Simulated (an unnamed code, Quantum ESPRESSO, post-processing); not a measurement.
# 1T-NiS2, layer by layer, part 3 of 8

Wanted: polarisability and band edges of 1T-NiS2, layer by layer.

Quantum ESPRESSO 7.5; plane-wave DFT, PBE, GBRV ultrasoft pseudopotentials; geometry by the unnamed code with PAW datasets.

So far. Step 3 (Ground state, 1 layer: no field): The run needed 31 iterations to bring the estimated error under 1e-09 Ry; the largest force on any atom, held or free, is 0.02 eV/Å. Step 6 (Electrostatic potential, 1 layer): The slope in the vacuum is 0.100 eV/Å for an applied 0.10 V/Å, as it should be.

## Step 7: Band structure, 1 layer: no field

The density is frozen and the levels are solved along a path.

n1.f0.bands.in

```
&control
  prefix = 'n1.f0.bands'
  outdir = './out'
  pseudo_dir = './pseudo'
  calculation = 'bands'
  tefield = .true.
  dipfield = .true.
/
&system
  ibrav = 0
  nat = 3
  ntyp = 2
  ecutwfc = 40
  ecutrho = 200
  occupations = 'smearing'
  smearing = 'fd'
  degauss = 0.004
  edir = 3
  emaxpos = 0.97
  eopreg = 0.04
  eamp = 0.0
  nbnd = 19
/
&electrons
  conv_thr = 1e-07
  mixing_beta = 0.4
  electron_maxstep = 120
  mixing_mode = 'local-TF'
/
ATOMIC_SPECIES
  S   32.0600  s_pbe_v1.4.uspp.F.UPF
  Ni  58.6934  ni_pbe_v1.4.uspp.F.UPF
CELL_PARAMETERS angstrom
  3.34631895137629 0.00000000000000 -0.00000000000000
  -1.67315947568815 2.89799722105717 0.00000000000000
  -0.00000000000000 0.00000000000000 19.03741273840000
ATOMIC_POSITIONS crystal
  S   0.666666666667 0.333333333333 0.438514413074
  Ni  -0.000000000000 0.000000000000 0.499999998855
  S   0.333333333333 0.666666666667 0.561485588071
K_POINTS crystal_b
4
  0.0000000000 0.0000000000 0.0000000000 12
  0.5000000000 0.0000000000 0.0000000000 12
  0.3333333333 0.3333333333 0.0000000000 12
  0.0000000000 0.0000000000 0.0000000000 1
```

Launch:

```bash
> cp -r out/n1.f0.save out/n1.f0.bands.save
> cp out/n1.f0.xml out/n1.f0.bands.xml
> OMP_NUM_THREADS=1 mpirun -n 4 pw.x -nk 4 -in n1.f0.bands.in > n1.f0.bands.out
```

What it wrote:

```text
[banner, memory and clock lines left out]
Program PWSCF v.7.5 starts

          URL

     Presently no symmetry can be used with electric field

     Atomic positions and unit cell read from directory:
     ./out/n1.f0.bands.save/

     G-vector sticks info

     bravais-lattice index     =            0
     lattice parameter (alat)  =       6.3236  a.u.
     unit-cell volume          =    1245.8617 (a.u.)^3
     number of atoms/cell      =            3
     number of atomic types    =            2
     number of electrons       =        30.00
     number of Kohn-Sham states=           19
     kinetic-energy cutoff     =      40.0000  Ry
     charge density cutoff     =     200.0000  Ry
     Exchange-correlation=  SLA  PW   PBX  PBC
                           (   1   4   3   4   0   0   0)

     celldm(1)=   6.323626  celldm(2)=   0.000000  celldm(3)=   0.000000
     celldm(4)=   0.000000  celldm(5)=   0.000000  celldm(6)=   0.000000

     crystal axes: (cart. coord. in units of alat)
               a(1) = (   1.000000   0.000000  -0.000000 )
               a(2) = (  -0.500000   0.866025   0.000000 )
               a(3) = (  -0.000000   0.000000   5.689061 )

     reciprocal axes: (cart. coord. in units 2 pi/alat)
               b(1) = (  1.000000  0.577350  0.000000 )
               b(2) = ( -0.000000  1.154701 -0.000000 )
               b(3) = (  0.000000  0.000000  0.175776 )

     PseudoPot. # 1 for S  read from file:
     ./pseudo/s_pbe_v1.4.uspp.F.UPF
     Pseudo is Ultrasoft + core correction, Zval =  6.0
     Generated by new atomic code, or converted to UPF format
     Using radial grid of  907 points,  6 beta functions with:
                l(1) =   0
                l(2) =   0
                l(3) =   1
                l(4) =   1
                l(5) =   2
                l(6) =   2
     Q(r) pseudized with  8 coefficients,  rinner =    1.300   1.300   1.300
                                                       1.300   1.300

     PseudoPot. # 2 for Ni read from file:
     ./pseudo/ni_pbe_v1.4.uspp.F.UPF
     Pseudo is Ultrasoft + core correction, Zval = 18.0
     Generated by new atomic code, or converted to UPF format
     Using radial grid of  865 points,  6 beta functions with:
                l(1) =   0
                l(2) =   0
                l(3) =   1
                l(4) =   1
                l(5) =   2
                l(6) =   2
     Q(r) pseudized with 10 coefficients,  rinner =    0.980   0.980   0.980
                                                       0.980   0.980

     atomic species   valence    mass     pseudopotential
     S                 6.00    32.06000     S ( 1.00)
     Ni               18.00    58.69340     Ni( 1.00)

     No symmetry found

   Cartesian axes

     site n.     atom                  positions (alat units)
         1        S      tau(   1) = (   0.5000000   0.2886751   2.4947353  )
         2        Ni     tau(   2) = (  -0.0000000   0.0000000   2.8445305  )
         3        S      tau(   3) = (  -0.0000000   0.5773503   3.1943258  )

     number of k points=    37  Fermi-Dirac smearing, width (Ry)=  0.0040
                       cart. coord. in units 2pi/alat
        k(    1) = (   0.0000000   0.0000000   0.0000000), wk =   0.0540541
        k(    2) = (   0.0416667   0.0240563   0.0000000), wk =   0.0540541
        k(    3) = (   0.0833333   0.0481125   0.0000000), wk =   0.0540541
        k(    4) = (   0.1250000   0.0721688   0.0000000), wk =   0.0540541
        k(    5) = (   0.1666667   0.0962250   0.0000000), wk =   0.0540541
        k(    6) = (   0.2083333   0.1202813   0.0000000), wk =   0.0540541
        k(    7) = (   0.2500000   0.1443376   0.0000000), wk =   0.0540541
        k(    8) = (   0.2916667   0.1683938   0.0000000), wk =   0.0540541
        k(    9) = (   0.3333333   0.1924501   0.0000000), wk =   0.0540541
        k(   10) = (   0.3750000   0.2165064   0.0000000), wk =   0.0540541
        k(   11) = (   0.4166667   0.2405626   0.0000000), wk =   0.0540541
        k(   12) = (   0.4583333   0.2646189   0.0000000), wk =   0.0540541
        k(   13) = (   0.5000000   0.2886751   0.0000000), wk =   0.0540541
        k(   14) = (   0.4861111   0.3127314   0.0000000), wk =   0.0540541
        k(   15) = (   0.4722222   0.3367877   0.0000000), wk =   0.0540541
        k(   16) = (   0.4583333   0.3608439   0.0000000), wk =   0.0540541
        k(   17) = (   0.4444444   0.3849002   0.0000000), wk =   0.0540541
        k(   18) = (   0.4305556   0.4089564   0.0000000), wk =   0.0540541
        k(   19) = (   0.4166667   0.4330127   0.0000000), wk =   0.0540541
        k(   20) = (   0.4027778   0.4570690   0.0000000), wk =   0.0540541
        k(   21) = (   0.3888889   0.4811252   0.0000000), wk =   0.0540541
        k(   22) = (   0.3750000   0.5051815   0.0000000), wk =   0.0540541
        k(   23) = (   0.3611111   0.5292377   0.0000000), wk =   0.0540541
        k(   24) = (   0.3472222   0.5532940   0.0000000), wk =   0.0540541
        k(   25) = (   0.3333333   0.5773503   0.0000000), wk =   0.0540541
        k(   26) = (   0.3055556   0.5292377   0.0000000), wk =   0.0540541
        k(   27) = (   0.2777778   0.4811252   0.0000000), wk =   0.0540541
        k(   28) = (   0.2500000   0.4330127   0.0000000), wk =   0.0540541
        k(   29) = (   0.2222222   0.3849002   0.0000000), wk =   0.0540541
        k(   30) = (   0.1944444   0.3367877   0.0000000), wk =   0.0540541
        k(   31) = (   0.1666667   0.2886751   0.0000000), wk =   0.0540541
        k(   32) = (   0.1388889   0.2405626   0.0000000), wk =   0.0540541
        k(   33) = (   0.1111111   0.1924501   0.0000000), wk =   0.0540541
        k(   34) = (   0.0833333   0.1443376   0.0000000), wk =   0.0540541
        k(   35) = (   0.0555556   0.0962250   0.0000000), wk =   0.0540541
        k(   36) = (   0.0277778   0.0481125   0.0000000), wk =   0.0540541
        k(   37) = (   0.0000000   0.0000000   0.0000000), wk =   0.0540541

     Dense  grid:    59615 G-vectors     FFT dimensions: (  30,  30, 162)

     Smooth grid:    42607 G-vectors     FFT dimensions: (  25,  25, 150)

     Check: negative core charge=   -0.000004

     The potential is recalculated from file :
     ./out/n1.f0.bands.save/charge-density

     negative rho (up, down):  1.310E-03 0.000E+00

     Adding external electric field

     Computed dipole along edir(3) :
        Dipole                0.0000 Ry au,          0.0000 Debye
        Dipole field          0.0000 Ry au,

        Potential amp.       -0.0000 Ry
        Total length         34.5365 bohr

     Starting wfcs are   21 randomized atomic wfcs

     Band Structure Calculation
[...]
k = 0.1667 0.0962 0.0000 (  5361 PWs)   bands (ev):

  -105.9930 -66.3931 -66.3921 -66.3240 -16.2845 -14.1695  -6.6605  -6.6146
    -6.1675  -4.8500  -4.5526  -3.6664  -2.7037  -2.2933  -2.2572  -1.1264
    -0.2183   3.5567   3.7748

          k = 0.2083 0.1203 0.0000 (  5359 PWs)   bands (ev):

  -105.9930 -66.3937 -66.3923 -66.3240 -16.0956 -14.1149  -6.7699  -6.5056
    -6.1071  -5.1880  -4.6141  -3.8059  -2.8881  -2.4893  -2.2444  -1.3410
    -0.2469   3.8057   3.9959

          k = 0.2500 0.1443 0.0000 (  5331 PWs)   bands (ev):

  -105.9930 -66.3943 -66.3925 -66.3238 -15.8744 -14.0617  -6.9306  -6.3787
    -6.0434  -5.5398  -4.6612  -3.9014  -3.0858  -2.7159  -2.4267  -1.3136
    -0.2617   3.9950   4.2608

          k = 0.2917 0.1684 0.0000 (  5315 PWs)   bands (ev):

  -105.9929 -66.3950 -66.3926 -66.3237 -15.6277 -14.0185  -7.1299  -6.3661
    -5.9836  -5.7266  -4.6821  -3.9642  -3.3262  -2.9613  -2.6742  -1.1576
    -0.2661   3.9132   4.5625

          k = 0.3333 0.1925 0.0000 (  5335 PWs)   bands (ev):

  -105.9929 -66.3957 -66.3928 -66.3237 -15.3648 -13.9951  -7.3906  -6.4846
    -5.9344  -5.6711  -4.6662  -4.0083  -3.5872  -3.2144  -2.9007  -0.9804
    -0.2644   3.7267   4.7835

          k = 0.3750 0.2165 0.0000 (  5327 PWs)   bands (ev):

  -105.9929 -66.3962 -66.3930 -66.3237 -15.0982 -14.0013  -7.6862  -6.5761
    -5.8996  -5.5478  -4.6068  -4.0403  -3.7993  -3.4653  -3.1127  -0.8241
    -0.2600   3.5666   4.9631

          k = 0.4167 0.2406 0.0000 (  5331 PWs)   bands (ev):

  -105.9929 -66.3966 -66.3931 -66.3236 -14.8447 -14.0444  -7.9506  -6.6096
    -5.8791  -5.4640  -4.5049  -4.0522  -3.9049  -3.7053  -3.3268  -0.7069
    -0.2553   3.4565   5.0607

          k = 0.4583 0.2646 0.0000 (  5335 PWs)   bands (ev):

  -105.9929 -66.3969 -66.3932 -66.3236 -14.6319 -14.1196  -8.1296  -6.6110
    -5.8693  -5.4416  -4.3711  -4.0366  -3.9214  -3.8866  -3.5436  -0.6359
    -0.2520   3.3953   5.0541

          k = 0.5000 0.2887 0.0000 (  5338 PWs)   bands (ev):

  -105.9929 -66.3970 -66.3932 -66.3236 -14.5312 -14.1724  -8.1926  -6.6075
    -5.8666  -5.4433  -4.2714  -4.0485  -4.0315  -3.7457  -3.7445  -0.6123
    -0.2508   3.3760   5.0357

          k = 0.4861 0.3127 0.0000 (  5348 PWs)   bands (ev):

  -105.9929 -66.3970 -66.3933 -66.3236 -14.5279 -14.1701  -8.1849  -6.6137
    -5.8569  -5.4481  -4.3498  -4.0606  -4.0221  -3.7313  -3.7018  -0.6128
    -0.2825   3.4138   5.0870

          k = 0.4722 0.3368 0.0000 (  5324 PWs)   bands (ev):

  -105.9929 -66.3969 -66.3933 -66.3236 -14.5180 -14.1635  -8.1617  -6.6314
    -5.8280  -5.4657  -4.5173  -4.0916  -4.0169  -3.6969  -3.6089  -0.6149
    -0.3714   3.5243   5.2336

          k = 0.4583 0.3608 0.0000 (  5314 PWs)   bands (ev):

  -105.9929 -66.3968 -66.3934 -66.3236 -14.5016 -14.1531  -8.1233  -6.6583
    -5.7825  -5.5072  -4.7045  -4.1345  -4.0210  -3.6515  -3.5136  -0.6212
    -0.5025   3.6995   5.4543

          k = 0.4444 0.3849 0.0000 (  5312 PWs)   bands (ev):

  -105.9929 -66.3967 -66.3936 -66.3236 -14.4791 -14.1398  -8.0701  -6.6915
    -5.7231  -5.5932  -4.8678  -4.1848  -4.0311  -3.6028  -3.4328  -0.6561
    -0.6342   3.9257   5.7150

          k = 0.4306 0.4090 0.0000 (  5302 PWs)   bands (ev):

  -105.9928 -66.3966 -66.3937 -66.3235 -14.4510 -14.1249  -8.0026  -6.7284
    -5.7424  -5.6518  -4.9755  -4.2415  -4.0452  -3.5564  -3.3703  -0.8117
    -0.6563   4.1831   5.9700

          k = 0.4167 0.4330 0.0000 (  5294 PWs)   bands (ev):

  -105.9928 -66.3965 -66.3939 -66.3235 -14.4177 -14.1102  -7.9217  -6.7670
    -5.9460  -5.5705  -5.0274  -4.3057  -4.0623  -3.5159  -3.3256  -0.9517
    -0.6890   4.4459   6.1848

          k = 0.4028 0.4571 0.0000 (  5292 PWs)   bands (ev):

  -105.9928 -66.3963 -66.3942 -66.3235 -14.3800 -14.0976  -7.8284  -6.8055
    -6.1756  -5.4808  -5.0435  -4.3796  -4.0818  -3.4835  -3.2971  -1.0624
    -0.7324   4.6837   6.3636

          k = 0.3889 0.4811 0.0000 (  5280 PWs)   bands (ev):

  -105.9928 -66.3962 -66.3944 -66.3235 -14.3386 -14.0896  -7.7247  -6.8431
    -6.4070  -5.3839  -5.0410  -4.4646  -4.1022  -3.4583  -3.2834  -1.1351
    -0.7861   4.8688   6.4519

          k = 0.3750 0.5052 0.0000 (  5290 PWs)   bands (ev):

  -105.9928 -66.3960 -66.3947 -66.3235 -14.2944 -14.0888  -7.6139  -6.8788
    -6.6229  -5.2813  -5.0304  -4.5610  -4.1220  -3.4377  -3.2835  -1.1673
    -0.8484   4.9876   6.4633

          k = 0.3611 0.5292 0.0000 (  5278 PWs)   bands (ev):

  -105.9928 -66.3957 -66.3949 -66.3235 -14.2486 -14.0979  -7.5026  -6.9120
    -6.8075  -5.1751  -5.0182  -4.6658  -4.1395  -3.4165  -3.2960  -1.1611
    -0.9170   5.0471   6.5200

          k = 0.3472 0.5533 0.0000 (  5264 PWs)   bands (ev):

  -105.9928 -66.3955 -66.3951 -66.3235 -14.2022 -14.1197  -7.4087  -6.9425
    -6.9373  -5.0719  -5.0097  -4.7696  -4.1519  -3.3903  -3.3202  -1.1229
    -0.9889   5.0678   6.6223

          k = 0.3333 0.5774 0.0000 (  5262 PWs)   bands (ev):

  -105.9928 -66.3953 -66.3953 -66.3235 -14.1565 -14.1565  -7.3707  -6.9702
    -6.9702  -5.0096  -5.0095  -4.8298  -4.1568  -3.3553  -3.3553  -1.0610
    -1.0610   5.0710   6.7591

          k = 0.3056 0.5292 0.0000 (  5280 PWs)   bands (ev):

  -105.9928 -66.3958 -66.3949 -66.3235 -14.2817 -14.0719  -7.4257  -7.0171
    -6.7777  -5.1516  -5.0481  -4.6536  -4.1339  -3.4515  -3.2517  -1.1919
    -0.8995   5.0761   6.3057

          k = 0.2778 0.4811 0.0000 (  5286 PWs)   bands (ev):

  -105.9928 -66.3960 -66.3945 -66.3235 -14.4777 -14.0047  -7.4053  -7.0515
    -6.5038  -5.2991  -5.1479  -4.4003  -4.0656  -3.5595  -3.1002  -1.2858
    -0.7393   5.1026   5.7973

          k = 0.2500 0.4330 0.0000 (  5298 PWs)   bands (ev):

  -105.9929 -66.3960 -66.3940 -66.3236 -14.7338 -13.9629  -7.2456  -7.0691
    -6.2533  -5.3659  -5.3027  -4.1325  -3.9826  -3.6241  -2.9089  -1.3264
    -0.6330   5.1238   5.3701

          k = 0.2222 0.3849 0.0000 (  5316 PWs)   bands (ev):

  -105.9929 -66.3958 -66.3936 -66.3236 -15.0293 -13.9510  -7.0613  -6.9679
    -6.0665  -5.4899  -5.3458  -3.9551  -3.8505  -3.5567  -2.6947  -1.3036
    -0.6153   5.0359   5.0781

          k = 0.1944 0.3368 0.0000 (  5300 PWs)   bands (ev):

  -105.9929 -66.3953 -66.3932 -66.3237 -15.3403 -13.9688  -7.0193  -6.6322
    -5.9725  -5.6490  -5.2516  -3.9629  -3.5479  -3.3783  -2.4818  -1.2096
    -0.6907   4.7541   4.8700

          k = 0.1667 0.2887 0.0000 (  5337 PWs)   bands (ev):

  -105.9930 -66.3948 -66.3928 -66.3238 -15.6453 -14.0113  -6.9396  -6.3835
    -6.0310  -5.5862  -5.1067  -3.9476  -3.2212  -3.1715  -2.3014  -1.0429
    -0.8258   4.4739   4.4844

          k = 0.1389 0.2406 0.0000 (  5339 PWs)   bands (ev):

  -105.9930 -66.3941 -66.3926 -66.3239 -15.9268 -14.0701  -6.8262  -6.4037
    -6.1045  -5.2645  -4.9358  -3.8878  -2.9731  -2.8767  -2.1951  -0.9457
    -0.8173   4.0789   4.1841

          k = 0.1111 0.1925 0.0000 (  5359 PWs)   bands (ev):

  -105.9930 -66.3935 -66.3923 -66.3240 -16.1717 -14.1352  -6.6895  -6.5635
    -6.1508  -4.8897  -4.7635  -3.7659  -2.7816  -2.5459  -2.2041  -0.9505
    -0.5685   3.7253   3.9084

          k = 0.0833 0.1443 0.0000 (  5355 PWs)   bands (ev):

  -105.9931 -66.3928 -66.3921 -66.3241 -16.3705 -14.1969  -6.7220  -6.5460
    -6.2027  -4.6150  -4.6090  -3.5810  -2.5640  -2.3722  -2.2242  -0.7836
    -0.3438   3.4404   3.6716

          k = 0.0556 0.0962 0.0000 (  5337 PWs)   bands (ev):

  -105.9931 -66.3923 -66.3919 -66.3241 -16.5168 -14.2470  -6.8455  -6.4166
    -6.2492  -4.4878  -4.4678  -3.4024  -2.5078  -2.2988  -2.0652  -0.4909
    -0.1825   3.2300   3.4889

          k = 0.0278 0.0481 0.0000 (  5321 PWs)   bands (ev):

  -105.9931 -66.3919 -66.3918 -66.3241 -16.6062 -14.2795  -6.9227  -6.3250
    -6.2808  -4.4106  -4.4026  -3.2954  -2.6293  -2.0505  -1.9737  -0.2009
    -0.0988   3.0989   3.3688

          k = 0.0000 0.0000 0.0000 (  5353 PWs)   bands (ev):

  -105.9931 -66.3918 -66.3918 -66.3242 -16.6362 -14.2908  -6.9490  -6.2920
    -6.2920  -4.3845  -4.3845  -3.2625  -2.6750  -1.9459  -1.9459  -0.0764
    -0.0764   3.0540   3.3247

     XML data file, pseudopotentials, collected wavefunctions

```

Numbers from this step:

```
dipole along the normal              : 0 e·Å
valence top, on the run's zero       : -1.946 eV
conduction bottom, on the run's zero : -1.341 eV
gap by band count                    : 0.6049 eV
```

Band numbers count within the set of bands kept for display. Electronic bands along the path, in eV, zero at the highest filled level of the SCF mesh; v1 is the highest filled band, c1 the lowest empty one:

| point | v4 | v3 | v2 | v1 | c1 | c2 | c3 | c4 |
| --- | --- | --- | --- | --- | --- | --- | --- | --- |
| Γ | -1.32 | -0.73 | 0.00 | 0.00 | 1.87 | 1.87 | 5.00 | 5.27 |
| halfway | -1.96 | -1.14 | -0.77 | -0.48 | 0.63 | 1.68 | 5.94 | 6.21 |
| M | -2.10 | -2.09 | -1.80 | -1.80 | 1.33 | 1.70 | 5.32 | 6.98 |
| halfway | -2.36 | -2.12 | -1.57 | -1.38 | 0.99 | 1.26 | 6.39 | 8.13 |
| K | -2.88 | -2.21 | -1.41 | -1.41 | 0.88 | 0.88 | 7.02 | 8.70 |
| halfway | -2.00 | -1.28 | -1.23 | -0.36 | 0.90 | 1.12 | 6.42 | 6.43 |
| Γ | -1.32 | -0.73 | 0.00 | 0.00 | 1.87 | 1.87 | 5.00 | 5.27 |

Along this path the valence top lies at Γ and the conduction bottom between Γ and M.

## Step 8: Polarisability from the dipole between 0 and 0.1 V/A, 1 layer

Numbers from this step:

```
change of slope in the vacuum : 0.09999 eV/Å
polarisability a cell         : 3.445 Å³
sheet polarisability 4πα/A    : 4.464 Å
```

Change of the potential energy, second field less first against z:

z (Å), change of the potential energy, second field less first (eV) and a bar from the least value:
```
        0     -0.364 ######
        1     -0.628 
        2     -0.528 ##
        3     -0.428 #####
        4     -0.328 #######
        5     -0.228 ##########
        6     -0.131 ############
        7     -0.046 ##############
        8     -0.006 ###############
        9      0.000 ###############
       10      0.000 ###############
       11      0.006 ###############
       12      0.044 ################
       13      0.128 ##################
       14      0.226 ####################
       15      0.326 #######################
       16      0.426 #########################
       17      0.526 ############################
       18      0.626 ##############################
```

(Part 3 of 8 ends here.)

[Logs are printed without paths, hosts, clocks, repeated set-up lines and the standing remarks that a program may print on its own settings, such as how far it seeks lower states.]

[Hosts, paths, dates, database ids (printed as entryN), source tags and the programs' standing remarks are cut or masked in the printed files.]

[Maps of the electrostatic potential energy from the unnamed code leave out the sawtooth potential of an applied field or a dipole correction, so their vacuum need not be flat; planar profiles and work functions include it.]
